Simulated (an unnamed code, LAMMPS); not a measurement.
**A faulty run on liquid dimethylformamide at 298 K (108 atoms)**

Program: the unnamed code. The cell: 27 C, 9 N, 9 O and 63 H.

input.yaml

```yaml
crystal:
  lattice:
    - [10.49648, 0.0, 0.0]
    - [0.0, 10.49648, 0.0]
    - [0.0, 0.0, 10.49648]
  atoms:
    - { symbol: C, position: [0.23618, 0.04213, 0.26328] }
    - { symbol: "N", position: [0.27048, 0.95006, 0.16535] }
    - { symbol: C, position: [0.24748, 0.99633, 0.03694] }
    - { symbol: C, position: [0.28719, 0.82523, 0.19254] }
    - { symbol: O, position: [0.29418, 0.74419, 0.10956] }
    - { symbol: H, position: [0.27617, 0.13599, 0.26089] }
    - { symbol: H, position: [0.1336, 0.05512, 0.26916] }
    - { symbol: H, position: [0.26601, 0.00468, 0.3551] }
    - { symbol: H, position: [0.28044, 0.08789, 0.00876] }
    - { symbol: H, position: [0.28106, 0.91694, 0.97784] }
    - { symbol: H, position: [0.14177, 0.99286, 0.03644] }
    - { symbol: H, position: [0.31328, 0.80709, 0.29617] }
    - { symbol: C, position: [0.69326, 0.83628, 0.34945] }
    - { symbol: "N", position: [0.79896, 0.75083, 0.34007] }
    - { symbol: C, position: [0.90463, 0.76456, 0.43367] }
    - { symbol: C, position: [0.76665, 0.63061, 0.29066] }
    - { symbol: O, position: [0.82557, 0.53526, 0.3219] }
    - { symbol: H, position: [0.71459, 0.92111, 0.41149] }
    [... 84 atom lines left out ...]
    - { symbol: H, position: [0.87115, 0.90715, 0.69928] }
    - { symbol: H, position: [0.96714, 0.9787, 0.81721] }
    - { symbol: H, position: [0.19419, 0.03043, 0.58122] }
    - { symbol: H, position: [0.1678, 0.97271, 0.73159] }
    - { symbol: H, position: [0.12268, 0.88163, 0.60345] }
    - { symbol: H, position: [0.85732, 0.14719, 0.55001] }
kpoints:
  mp_grid: { grid: [1, 1, 1] }
hamiltonian:
  xc: pbe
  dispersion: d3bj
scf:
  occupations: { method: fixed }
  eigensolver:
    kind:
      support_functions: { accuracy: low, density_matrix: { truncated: {} } }
  max_iter: 60
output:
  forces: true
  eigenvalues: true
  populations: true
```

The run is started by

```console
dft run input.yaml --threads 4 --pin off --max-ram 8192MiB --backend cpu --events-out ev --progress --plain --runs-dir out
```

Output:

```text
Error: 2 input errors — fix all and re-run
  1. scf.eigensolver.kind.support_functions.density_matrix.truncated with output.eigenvalues: true / output.band_residual_tolerance — output.eigenvalues: true solves for levels over bands that are not computed with a truncated density matrix; leave output.eigenvalues out, or use density_matrix: full
  2. scf.eigensolver.kind.support_functions.density_matrix.truncated with output.populations / output.dos.projected / output.hubbard — populations and occupation matrices are of bands that are not computed with a truncated density matrix; use density_matrix: full
```

Wall time 0.03 s (4 threads of Intel Xeon Platinum 8259CL at 2.50GHz (Skylake/Cascade Lake), shared host); peak memory 0.047 GiB.

**Question.** What is wrong with this input, and how is it mended?

Levels asked of a truncated density matrix: support_functions.accuracy = "low" and support_functions.density_matrix.truncated = {}.

The fix is to ask for no levels or populations, or keep the full density matrix.

The program refused it before any cycle.

[Logs are printed without paths, hosts, clocks, repeated set-up lines and the standing remarks that a program may print on its own settings, such as how far it seeks lower states.]

[Hosts, paths, dates, database ids (printed as entryN), source tags and the programs' standing remarks are cut or masked in the printed files.]
